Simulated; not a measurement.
**What other settings do to the phonons of TiIn2 (built on the sites of a database entry of HfB2)**

Which inputs matter for the phonons of TiIn2 (built on the sites of a database entry of HfB2), and which break the run?

Calculated with an electronic-structure code; DFT PBEsol, scalar-relativistic, plane waves, PAW.

The structure was built from a prototype and need not be the compound's stable phase.

### Step 1. Set-up

It takes space group P6/mmm (No. 191, hexagonal). The conventional cell has a = 4.861 Å, b = 4.861 Å, c = 2.964 Å, α = 90.00°, β = 90.00°, γ = 120.00°. Ti has 2 Ti at 2.96 Å and 12 In at 3.17 Å nearest. In has 5 In at 2.81 to 2.96 Å and 6 Ti at 3.17 Å nearest. Farther neighbours are not listed.

### Step 2. Modes at Γ

The cell comes from relaxations at this level that are not shown. The zone centre comes first: it holds the modes that light can see, as far as symmetry allows. No field response is asked, since the mesh shows no gap.

File input.yaml:

```yaml
crystal:
  lattice:
    - [4.8611268095, 0.0, 0.0]
    - [-2.4305634048, 4.2098593081, 0.0]
    - [0.0, 0.0, 2.9644665336]
  atoms:
    - { symbol: Ti, position: [0.0, 0.0, 0.0] }
    - { symbol: In, position: [0.3333333333, 0.6666666667, 0.5] }
    - { symbol: In, position: [0.6666666667, 0.3333333333, 0.5] }
kpoints:
  mp_grid: { grid: [10, 10, 12] }
hamiltonian:
  xc: pbesol
scf:
  occupations: { method: methfessel_paxton, width: 0.15 }
output:
  eigenvalues: true
phonons:
  method: dfpt
```

Launch:

```bash
$ dft run input.yaml --threads 8 --pin off --max-ram 14336MiB --backend cpu --events-out ev --progress --plain --runs-dir out
```

Numbers of over 12 decimals in the logs are rounded to 6 here.

Log:

```text
zone centre: on kpoints.mp_grid the ground state, and the responses unless they are solved on pairs of k-points, stand on 217 of the mesh's 1200 k-points, reduced under 4 symmetry operations, with k and −k counted as one. Each operation leaves every solved displacement unchanged or reverses it
Engine: dft, aarch64-unknown-linux-gnu
Pseudopotentials: kind: paw
Pseudopotential: Ti, paw, valence charge 12, recommended cutoff 420 eV (normal), Ti.paw
Pseudopotential: In, paw, valence charge 13, recommended cutoff 420 eV (normal), In.paw
Functional definition: PBEsol
  exchange = pbesol_x
  correlation = pbesol_c
Crystal: 3 atoms, lattice volume = 60.667 Å³
Basis set: ecut = 420 eV, 1179 PW (Γ), exchange–correlation on 72×72×40 points (8 copies of the dense FFT grid, shifted against one another)
Bands: 23, of which v1, the nominal top of the filled ones, is band 19 counted from 1 (18 counted from 0)
Symmetry: 24 space group operations
k-points: 217 of 1200 (irreducible under 4 space group operations, time reversal used)
Non-local potential: Ti, projectors of the file, l = 0: 3, l = 1: 2, l = 2: 3, l = 3: 1
Non-local potential: In, projectors of the file, l = 0: 2, l = 1: 2, l = 2: 2, l = 3: 2
PAW form: soft (Blöchl's): semilocal exchange-correlation on the pseudo side does not see the compensation charge
PAW frozen core: Ti, regenerated for the run's functional, and the local potential with it (the file was generated under x = pbe(κ = 0.804, μ = 0.219515), c = pbe(β = 0.066725))
PAW frozen core: In, regenerated for the run's functional, and the local potential with it (the file was generated under x = pbe(κ = 0.804, μ = 0.219515), c = pbe(β = 0.066725))
PAW one-centre angular grid: Ti, 590 points (default); XC on 64 Gauss nodes
PAW one-centre angular grid: In, 590 points (default); XC on 64 Gauss nodes
Initial density: superposition of atomic densities (neutral atoms: chi_scale 0, normalization atom), corrected by the library's trained network
Initial wavefunctions: pseudopotential atomic-orbital guess
Functional: x = pbesol(κ = 0.804, μ = 0.123457), c = pbesol(β = 0.046)
SCF iter   1: F=—  HF=-13524.605882 eV  |F-HF|=—  |Δ(HF+E_count)|=         —  Δρ=8.02e-3  dr2=5.08e-2  ethr=1.77e-3  ⟨swp⟩=5.5  Hψ=23157  notcnv=0
preconditioner: auto → none  [metal: Δε(μ)=0.015 eV  Ē_g=12.256 eV  σ=0.150 eV  W_gap=0.08  n_scr=8 (ndim 8)  ℏωp=26.1 eV  f_vac=0.000  D(μ)=4.64/eV (n_scr^D=56)  sad-step TF]
SCF iter   2: F=—  HF=-13524.599822 eV  |F-HF|=—  |Δ(HF+E_count)|=   6.06e-3  S|Δr|=    0.00e0  Δρ=4.96e-3  dr2=2.67e-2  ethr=1.34e-4  ⟨swp⟩=1.0  Hψ=6727  notcnv=0
SCF iter   3: F=—  HF=-13524.596377 eV  |F-HF|=—  |Δ(HF+E_count)|=   3.44e-3  S|Δr|=    0.00e0  Δρ=1.46e-3  dr2=2.41e-3  ethr=7.03e-5  ⟨swp⟩=2.0  Hψ=5698  notcnv=0
SCF iter   4: F=—  HF=-13524.595869 eV  |F-HF|=—  |Δ(HF+E_count)|=   5.09e-4  S|Δr|=    0.00e0  Δρ=1.55e-4  dr2=1.10e-5  ethr=6.34e-6  ⟨swp⟩=2.0  Hψ=8216  notcnv=0
SCF iter   5: F=—  HF=-13524.595868 eV  |F-HF|=—  |Δ(HF+E_count)|=   4.77e-7  S|Δr|=    0.00e0  Δρ=9.05e-5  dr2=3.10e-6  ethr=2.90e-8  ⟨swp⟩=2.0  Hψ=9175  notcnv=0
SCF iter   6: F=—  HF=-13524.595865 eV  |F-HF|=—  |Δ(HF+E_count)|=   3.27e-6  S|Δr|=    0.00e0  Δρ=1.03e-5  dr2=6.85e-8  ethr=8.16e-9  ⟨swp⟩=2.1  Hψ=6888  notcnv=0
SCF iter   7: F=—  HF=-13524.595865 eV  |F-HF|=—  |Δ(HF+E_count)|=   5.62e-9  S|Δr|=    0.00e0  Δρ=1.94e-6  dr2=1.87e-9  ethr=1.80e-10  ⟨swp⟩=2.0  Hψ=6116  notcnv=0
SCF iter   8: F=—  HF=-13524.595865 eV  |F-HF|=—  |Δ(HF+E_count)|=  6.17e-10  S|Δr|=    0.00e0  Δρ=4.01e-7  dr2=8.65e-11  ethr=4.92e-12  ⟨swp⟩=2.0  Hψ=5699  notcnv=0
SCF iter   9: F=-13524.595865 eV  HF=-13524.595865 eV  |F-HF|=1.82e-12  |Δ(HF+E_count)|=  2.00e-11  S|Δr|=    0.00e0  Δρ=4.24e-8  dr2=8.62e-13  ethr=1.00e-12  ⟨swp⟩=5.3  Hψ=19927  notcnv=0
SCF 1 converged in 9 iterations: F = -13524.595865 eV  dr2 = 8.62e-13
  greatest PAW one-centre occupation: 0.999 electrons in one spin orbital (limit 2), on the Ti atom at site 0 (counted from 0), in its partial waves of l = 0
DFPT response loops at Γ: preconditioner auto → Kerker (q_TF=auto, 2.524 Å⁻¹) (partly filled bands, converged f_vac=0.000); β = 1.00, the filter's whole step (`scf.mixing.beta` (0.50) is not read by the response loops under this deck's `scf.mixing.preconditioner`; to damp them name `kerker` or `kerker_dos`, under which they read `scf.mixing.beta`, and type it under 1.00, their step now; both keys bind the ground state too); Broyden in place of MSR1
SCF converged after 9 iterations
Stability not checked: this state was not tested for a lower state beside it, because cold or Methfessel-Paxton smearing, or corrected tetrahedra, fill the levels in a way that the test cannot read (fill_not_monotonic; see scf.lower_state_search)
Free energy (F): -13524.595865 eV
Harris-Foulkes:  -13524.595865 eV  (|F-HF|=1.82e-12)
Internal energy: -13524.591911 eV  (E = F + TS)
E sigma→0 (E₀):  -13524.594876 eV
Entropy (-TS):   -0.003954 eV (-1.318 meV/atom)
Fermi energy:    13.120718 eV
--- Per-component energies (eV) ---
  E_band       = -141.578867
  E_kinetic    = 760.844559
  E_local      = -2746.152309  (includes V_loc(G=0)·N_el)
  E_nonlocal   = 746.262127
  E_hartree    = 1098.316004
  E_xc         = -525.396833
  E_vxc        = -323.627288  (∫ρ·V_xc dr)
  E_paw        = -9190.137785  (= ΣΔE_a)
  E_vpaw       = -775.538158  (= ΣTr[D̂ρ^β])
  E_aug_tail   = 0.000170  (compensation charges beyond the density's cutoff)
  E_ewald      = -3668.939034
  E_core_change = 0.611189  (= ΣΔE_core)
  E_smearing   = -0.003954  (= −TS)
  E_closure    = 0.000000  (closes the sum)
  Σ components = -13524.595865   (vs F -13524.595865, Δ=0.00e0)
--- Band table (eV; the first three rows and the last of 217) ---
  k-point 0: bands = [... 15 lower, 10.4232, 10.4232, 11.2954, 12.1220, 14.0021, 14.0021, 14.8523, 14.8523]
  k-point 1: bands = [... 15 lower, 10.5549, 10.5549, 11.3938, 12.2536, 13.7425, 13.7425, 15.1772, 15.1772]
  k-point 2: bands = [... 15 lower, 10.9373, 10.9373, 11.6957, 12.5602, 13.3168, 13.3168, 15.8134, 15.8134]
  k-point 216: bands = [... 15 lower, 9.6447, 9.9595, 11.2078, 11.4018, 13.9040, 14.1559, 14.2741, 15.0072]
--- Phonons (Γ-DFPT): 4 representative perturbations + reference, on 217 of 1200 k-points (Σ response iterations 12) ---
  k mesh reduced under 4 symmetry operations, with k and −k counted as one. Each operation leaves every solved displacement unchanged or reverses it
  ASR residual: 3.031e-5 → 0.000e0 eV/Å²; symmetrization residual: 2.165e-6 eV/Å²
  ASR residual per site (eV/Å²): 3.03e-5 1.95e-5 1.95e-5
  Γ frequencies (cm⁻¹): 0.00 0.00 0.00 30.83 120.49 120.49 134.88 161.00 161.00
  non-analytic LO–TO correction: not included (Born effective charges unavailable; polar crystals: no LO–TO splitting at Γ)
```

Wall time 2.1 min (8 threads of Arm Neoverse N1, shared host); peak memory 1.4 GiB; 5.3 min of CPU time.

This step gave:

- volume per atom: 20.22 Å³
- gap on the k-mesh: 0 eV
- sum-rule residual before enforcement: 3.03e-5 eV/Å²
- point group: 6/mmm
- highest optical mode at the zone centre (no LO-TO term): 161 cm⁻¹
- lowest optical zone-centre mode: 30.83 cm⁻¹

Patterns of degenerate modes are one choice out of their space. The modes at Γ (shares of kinetic energy by element, %):

```csv
mode,frequency (cm⁻¹),symmetry,Ti %,In %
1,0.0,acoustic,17,83
2,0.0,acoustic,17,83
3,0.0,acoustic,17,83
4,30.8,B1g,0,100
5,120.5,E1u,83,17
6,120.5,E1u,83,17
7,134.9,A2u,83,17
8,161.0,E2g,0,100
9,161.0,E2g,0,100
```

Displacements in mode 4 (30.8 cm⁻¹), the largest set to 1:
```
Ti1  0.00  0.00  0.00
In2  0.00  0.00 -1.00
In3  0.00  0.00  1.00
```

Displacements in mode 7 (134.9 cm⁻¹), the largest set to 1:
```
Ti1  0.00  0.00  1.00
In2  0.00  0.00 -0.21
In3  0.00  0.00 -0.21
```

Before it was imposed, the acoustic sum rule was missed by 3.0e-5 eV/Å². Small misses are needed for a sound result but don't prove that mesh and cutoff are converged. The lowest optical mode is real, 30.8 cm⁻¹.

### Step 3. Phonons on a q mesh

Stability and thermal properties need the whole zone. Linear response on a 2×2×4 q mesh gives force constants as far as a supercell of that size would.

input.yaml: that of step 2 with these lines changed.

```diff
@@ -19 +19,9 @@
   method: dfpt
+  qmesh: [2, 2, 4]
+  temperatures: { t_max: 1000, t_step: 50 }
+  qpath:
+    path:
+      - [[0.0, 0.0, 0.0], [0.5, 0.0, 0.0], [0.33333333, 0.33333333, 0.0], [0.0, 0.0, 0.0], [0.0, 0.0, 0.5], [0.5, 0.0, 0.5], [0.33333333, 0.33333333, 0.5], [0.0, 0.0, 0.5]]
+      - [[0.5, 0.0, 0.5], [0.5, 0.0, 0.0]]
+      - [[0.33333333, 0.33333333, 0.5], [0.33333333, 0.33333333, 0.0]]
+    npoints: 10
```

Log:

```text
Warning: phonons: the dynamical matrix that this run interpolates holds no multipole term above the dipole-dipole one, and a site of this crystal is no centre of inversion, so its interpolated transverse optical and acoustic branches and sound speeds can stay off near Gamma, and the density of states and the thermodynamics with them. What a run solves at a wave vector of phonons.qpoints, Gamma apart, where the deck admits one, is free of this, and under fd what a larger phonons.supercell samples
[...]
Crystal: 3 atoms, lattice volume = 60.667 Å³
Basis set: ecut = 420 eV, 1179 PW (Γ), exchange–correlation on 72×72×40 points (8 copies of the dense FFT grid, shifted against one another)
Bands: 23, of which v1, the nominal top of the filled ones, is band 19 counted from 1 (18 counted from 0)
Symmetry: 24 space group operations
k-points: 98 of 1200
[...]
SCF iter   1: F=—  HF=-13524.605883 eV  |F-HF|=—  |Δ(HF+E_count)|=         —  Δρ=8.02e-3  dr2=5.07e-2  ethr=1.77e-3  ⟨swp⟩=5.6  Hψ=10478  notcnv=0
[...]
SCF iter   9: F=-13524.595865 eV  HF=-13524.595865 eV  |F-HF|=3.64e-12  |Δ(HF+E_count)|=  1.27e-11  S|Δr|=    0.00e0  Δρ=4.24e-8  dr2=8.66e-13  ethr=1.00e-12  ⟨swp⟩=5.3  Hψ=9020  notcnv=0
SCF 1 converged in 9 iterations: F = -13524.595865 eV  dr2 = 8.66e-13
[...]
iter 1 solved again at ethr=6.59e-8 eV; its pass at ethr=3.10e-3 eV (dr2=2.51e-5 eV) is discarded
SCF iter   1: F=—  HF=-13524.595867 eV  |F-HF|=—  |Δ(HF+E_count)|=         —  Δρ=1.38e-7  dr2=9.15e-12  ethr=6.59e-8  ⟨swp⟩=3.0  Hψ=16004  notcnv=0
eigensolver tolerance schedule: the retry pair's looser diagonalisation over-reported the residual by 2737689.75 of it (diagonalisation noise at an unbounded share of the residual, at the tolerance the schedule requests for it); recorded, not acted on — ethr = c·dr2/N_el stays at c = 1.0e-1
[...]
SCF iter   2: F=—  HF=-13524.595865 eV  |F-HF|=—  |Δ(HF+E_count)|=   1.99e-6  S|Δr|=    0.00e0  Δρ=1.34e-7  dr2=9.46e-12  ethr=1.00e-12  ⟨swp⟩=6.2  Hψ=9789  notcnv=0
SCF iter   3: F=-13524.595865 eV  HF=-13524.595865 eV  |F-HF|=1.82e-12  |Δ(HF+E_count)|=  9.09e-12  S|Δr|=    0.00e0  Δρ=7.49e-8  dr2=3.14e-12  ethr=1.00e-12  ⟨swp⟩=1.0  Hψ=4915  notcnv=0
SCF 2 converged in 3 iterations: F = -13524.595865 eV  dr2 = 3.14e-12
phonons: the bands overlap, so this run is a metal and interpolates without the dipole-dipole term. If the crystal is really an insulator or semiconductor, its LO-TO splitting is missing
NSCF: frozen V_eff on 98 k-points
[...]
DFPT response loops at q = (0, 0, 0) (fractional): preconditioner auto → Kerker (q_TF=auto, 2.524 Å⁻¹) (partly filled bands, converged f_vac=0.000); β = 1.00, the filter's whole step (`scf.mixing.beta` (0.50) is not read by the response loops under this deck's `scf.mixing.preconditioner`; to damp them name `kerker` or `kerker_dos`, under which they read `scf.mixing.beta`, and type it under 1.00, their step now; both keys bind the ground state too); Broyden in place of MSR1
[...]
SCF converged after 9 iterations
[...]
Free energy (F): -13524.595865 eV
[...]
Internal energy: -13524.591911 eV  (E = F + TS)
E sigma→0 (E₀):  -13524.594876 eV
Entropy (-TS):   -0.003954 eV (-1.318 meV/atom)
Fermi energy:    13.120718 eV
[...]
--- Band table (eV; the first three rows and the last of 98) ---
  k-point 0: bands = [... 15 lower, 10.4232, 10.4232, 11.2954, 12.1220, 14.0021, 14.0021, 14.8523, 14.8523]
  k-point 1: bands = [... 15 lower, 10.5549, 10.5549, 11.3938, 12.2536, 13.7425, 13.7425, 15.1772, 15.1772]
  k-point 2: bands = [... 15 lower, 10.9373, 10.9373, 11.6957, 12.5602, 13.3168, 13.3168, 15.8134, 15.8134]
  k-point 97: bands = [... 15 lower, 9.1101, 10.4212, 10.8620, 11.4368, 13.7348, 14.2408, 14.3865, 14.5738]
--- Phonons (Γ-DFPT): 4 representative perturbations + reference (Σ response iterations 12) ---
  ASR residual: 3.131e-5 → 0.000e0 eV/Å²; symmetrization residual: 2.250e-6 eV/Å²
  ASR residual per site (eV/Å²): 3.13e-5 1.88e-5 1.88e-5
  Γ frequencies (cm⁻¹): 0.00 0.00 0.00 30.83 120.49 120.49 134.88 161.00 161.00
--- Phonons (arbitrary-q DFPT): 6 irreducible q on the 2×2×4 mesh ---
  q = [0.0000, 0.0000, 0.0000] (star 1, of the zone-centre solve; hermiticity 7.50e-7, symmetrization 2.38e-10): -0.00 0.00 0.00 30.83 120.49 120.49 134.88 161.00 161.00
  q = [0.0000, 0.0000, 0.2500] (star 2, 4 solved perturbations in 1080 linear systems a pass and spin channel, the states on 372 of 1200 k-point pairs; hermiticity 1.28e-6, symmetrization 2.17e-9): 52.24 52.24 96.49 109.01 123.96 123.96 161.54 161.54 171.39
[...]
q = [0.0000, -0.5000, 0.0000] (star 3, 6 solved perturbations on 217 of 1200 k-point pairs; hermiticity 2.99e-6, symmetrization 2.68e-10): -121.84 -33.21 41.96 49.94 66.39 118.58 144.11 147.44 180.29
[...]
sum rule: each row above includes the acoustic sum rule's correction from the zone centre's row sums; it moved no ω² by more than (0.42 cm⁻¹)²
  mesh force constants: q→R imaginary residual 1.03e-17; ASR residual 3.131e-5 → 0.000e0 eV/Å²; symmetrization residual 7.105e-15 eV/Å²
  interpolated dispersion: 93 rows × 9 modes
  density of states and harmonic sums: on the 16×16×24 q-mesh, interpolated from the force constants of a 2×2×4 supercell (no non-analytic term)
  largest difference from the sums on the solved wave vectors: F 7.56e-3 eV, S 1.80e-5 and C_V 1.24e-5 eV/K
  zero-point energy: 0.058963 eV/cell   skipped modes (ω ≤ 0): 307, of them read as no rigid motion or as one in doubt: 304 (8.154e-1 modes/cell left out, lowest -121.84 cm⁻¹)   left out of the sums: 9.07e-2 of the cell's modes: C_V's classical limit lies that fraction below 3 k_B per atom; for a crystal, a wire or a layer, F and S can be off by more, and a phonons.interpolated_qmesh denser along its periods is the remedy for the sampling
```

Wall time 8.4 min (8 threads); peak memory 1.8 GiB; 38 min of CPU time.

Numbers from this step:

```yaml
sum_rule_residual_before_enforcement: 3.13e-5 eV/Å²
lowest_frequency_on_the_path: -121.8 cm⁻¹
highest_frequency_on_the_path_or_at_a_solved_wavevector: 190.9 cm⁻¹
lowest_mode_on_the_q_mesh_acoustic_modes_at_gamma_apart: -121.8 cm⁻¹
```

Frequencies (cm⁻¹) solved at each irreducible wavevector; negative means imaginary. Frequencies by wavevector, by row:

```csv
q in reciprocal lattice units,star,mode 1,mode 2,mode 3,mode 4,mode 5,mode 6,mode 7,mode 8,mode 9
0 0 0,1,0,0,0,30.8,120.5,120.5,134.9,161,161
0 0 0.25,2,52.2,52.2,96.5,109,124,124,161.5,161.5,171.4
0 0 -0.5,1,61.5,61.5,133.2,139,149.8,149.8,160.2,162.2,162.2
0 -0.5 0,3,-121.8,-33.2,42,49.9,66.4,118.6,144.1,147.4,180.3
0 -0.5 0.25,6,-77.8,10.5,76.6,92.7,103.5,142,149.3,165.1,177.2
0 -0.5 -0.5,3,33.7,98.2,107,111.5,123.3,142.4,163.7,168.1,190.9
```

Symmetry leaves 6 wavevectors to solve. The lowest mode among them, the acoustic zeros apart, lies at q = (0, -0.5, 0) and is imaginary, 121.8i cm⁻¹, so the energy falls along it.

### Step 4. Test: SCF threshold 1e-05 eV

The change under test: SCF threshold 1e-05 eV. Left out, the threshold of a response run is 1e-10 eV or tighter, since second derivatives need a tighter ground state than energies do; the typed value is looser. Against the base run the input also has a 2×2×2 q mesh and a cap on SCF iterations.

input.yaml: that of step 3 with these lines changed.

```diff
@@ -15,2 +15,4 @@
   occupations: { method: methfessel_paxton, width: 0.15 }
+  max_iter: 80
+  convergence: { dr2_threshold: 1.0e-05 }
 output:
@@ -19,3 +21,3 @@
   method: dfpt
-  qmesh: [2, 2, 4]
+  qmesh: [2, 2, 2]
   temperatures: { t_max: 1000, t_step: 50 }
```

Log:

```text
[...]
Crystal: 3 atoms, lattice volume = 60.667 Å³
Basis set: ecut = 420 eV, 1179 PW (Γ), exchange–correlation on 72×72×40 points (8 copies of the dense FFT grid, shifted against one another)
Bands: 23, of which v1, the nominal top of the filled ones, is band 19 counted from 1 (18 counted from 0)
Symmetry: 24 space group operations
k-points: 98 of 1200
[...]
SCF iter   1: F=—  HF=-13524.605883 eV  |F-HF|=—  |Δ(HF+E_count)|=         —  Δρ=8.02e-3  dr2=5.07e-2  ethr=1.77e-3  ⟨swp⟩=5.6  Hψ=10478  notcnv=0
[...]
SCF iter   5: F=-13524.595864 eV  HF=-13524.595866 eV  |F-HF|=2.25e-6  |Δ(HF+E_count)|=   3.21e-6  S|Δr|=    0.00e0  Δρ=8.96e-5  dr2=3.03e-6  ethr=2.63e-8  ⟨swp⟩=11.2  Hψ=19834  notcnv=0
SCF 1 converged in 5 iterations: F = -13524.595864 eV  dr2 = 3.03e-6
[...]
SCF iter   2: F=-13524.595865 eV  HF=-13524.595865 eV  |F-HF|=9.69e-8  |Δ(HF+E_count)|=   9.42e-7  S|Δr|=    0.00e0  Δρ=1.79e-5  dr2=1.68e-7  ethr=7.97e-9  ⟨swp⟩=3.6  Hψ=6560  notcnv=0
SCF 2 converged in 2 iterations: F = -13524.595865 eV  dr2 = 1.68e-7
[...]
SCF converged after 5 iterations
[...]
Free energy (F): -13524.595864 eV
[...]
Internal energy: -13524.591933 eV  (E = F + TS)
E sigma→0 (E₀):  -13524.594881 eV
Entropy (-TS):   -0.003931 eV (-1.310 meV/atom)
Fermi energy:    13.120844 eV
[...]
--- Band table (eV; the first three rows and the last of 98) ---
  k-point 0: bands = [... 15 lower, 10.4235, 10.4235, 11.2953, 12.1213, 14.0021, 14.0021, 14.8522, 14.8522]
  k-point 1: bands = [... 15 lower, 10.5551, 10.5551, 11.3937, 12.2528, 13.7424, 13.7424, 15.1772, 15.1772]
  k-point 2: bands = [... 15 lower, 10.9376, 10.9376, 11.6956, 12.5595, 13.3167, 13.3167, 15.8134, 15.8134]
  k-point 97: bands = [... 15 lower, 9.1099, 10.4215, 10.8623, 11.4366, 13.7348, 14.2415, 14.3863, 14.5745]
[...]
ASR residual: 5.202e-2 → 0.000e0 eV/Å²; symmetrization residual: 8.405e-8 eV/Å²
  ASR residual per site (eV/Å²): 5.20e-2 1.45e-2 1.45e-2
  Γ frequencies (cm⁻¹): 0.00 0.00 0.00 30.82 120.49 120.49 134.89 161.00 161.00
--- Phonons (arbitrary-q DFPT): 4 irreducible q on the 2×2×2 mesh ---
[...]
interpolated dispersion: 93 rows × 9 modes
[...]
```

Elapsed: 2.9 min, on 8 threads; peak memory 1.3 GiB.

This step gave:

* sum-rule residual before enforcement: 0.05202 eV/Å²
* highest frequency on the path or at a solved wavevector: 191 cm⁻¹
* lowest optical zone-centre mode: 30.82 cm⁻¹

Frequencies (cm⁻¹) solved at each irreducible wavevector; negative means imaginary. Frequencies by wavevector, by row:

```csv
q in reciprocal lattice units,star,mode 1,mode 2,mode 3,mode 4,mode 5,mode 6,mode 7,mode 8,mode 9
0 0 0,1,0,0,0,30.8,120.5,120.5,134.9,161,161
0 0 -0.5,1,61.5,61.5,133.3,138.9,149.8,149.8,160.2,162.2,162.2
0 -0.5 0,3,-121.8,-33.2,42,49.9,66.4,118.6,144.1,147.4,180.3
0 -0.5 -0.5,3,33.7,98.2,107,111.6,123.3,142.4,163.7,168.1,191
```

Patterns of degenerate modes are one choice out of their space. Modes at Γ, with each element's share of the kinetic energy:

```csv
mode,frequency (cm⁻¹),symmetry,Ti %,In %
1,0.0,acoustic,17,83
2,0.0,acoustic,17,83
3,0.0,acoustic,17,83
4,30.8,B1g,0,100
5,120.5,E1u,83,17
6,120.5,E1u,83,17
7,134.9,A2u,83,17
8,161.0,E2g,0,100
9,161.0,E2g,0,100
```

With SCF threshold 1e-05 eV the modes at Γ move by less than 0.1 cm⁻¹.

(Part 1 of 2 ends here.)

[Logs are printed without paths, hosts, clocks, repeated set-up lines and the standing remarks that a program may print on its own settings, such as how far it seeks lower states.]

[Hosts, paths, dates, database ids (printed as entryN), source tags and the programs' standing remarks are cut or masked in the printed files.]
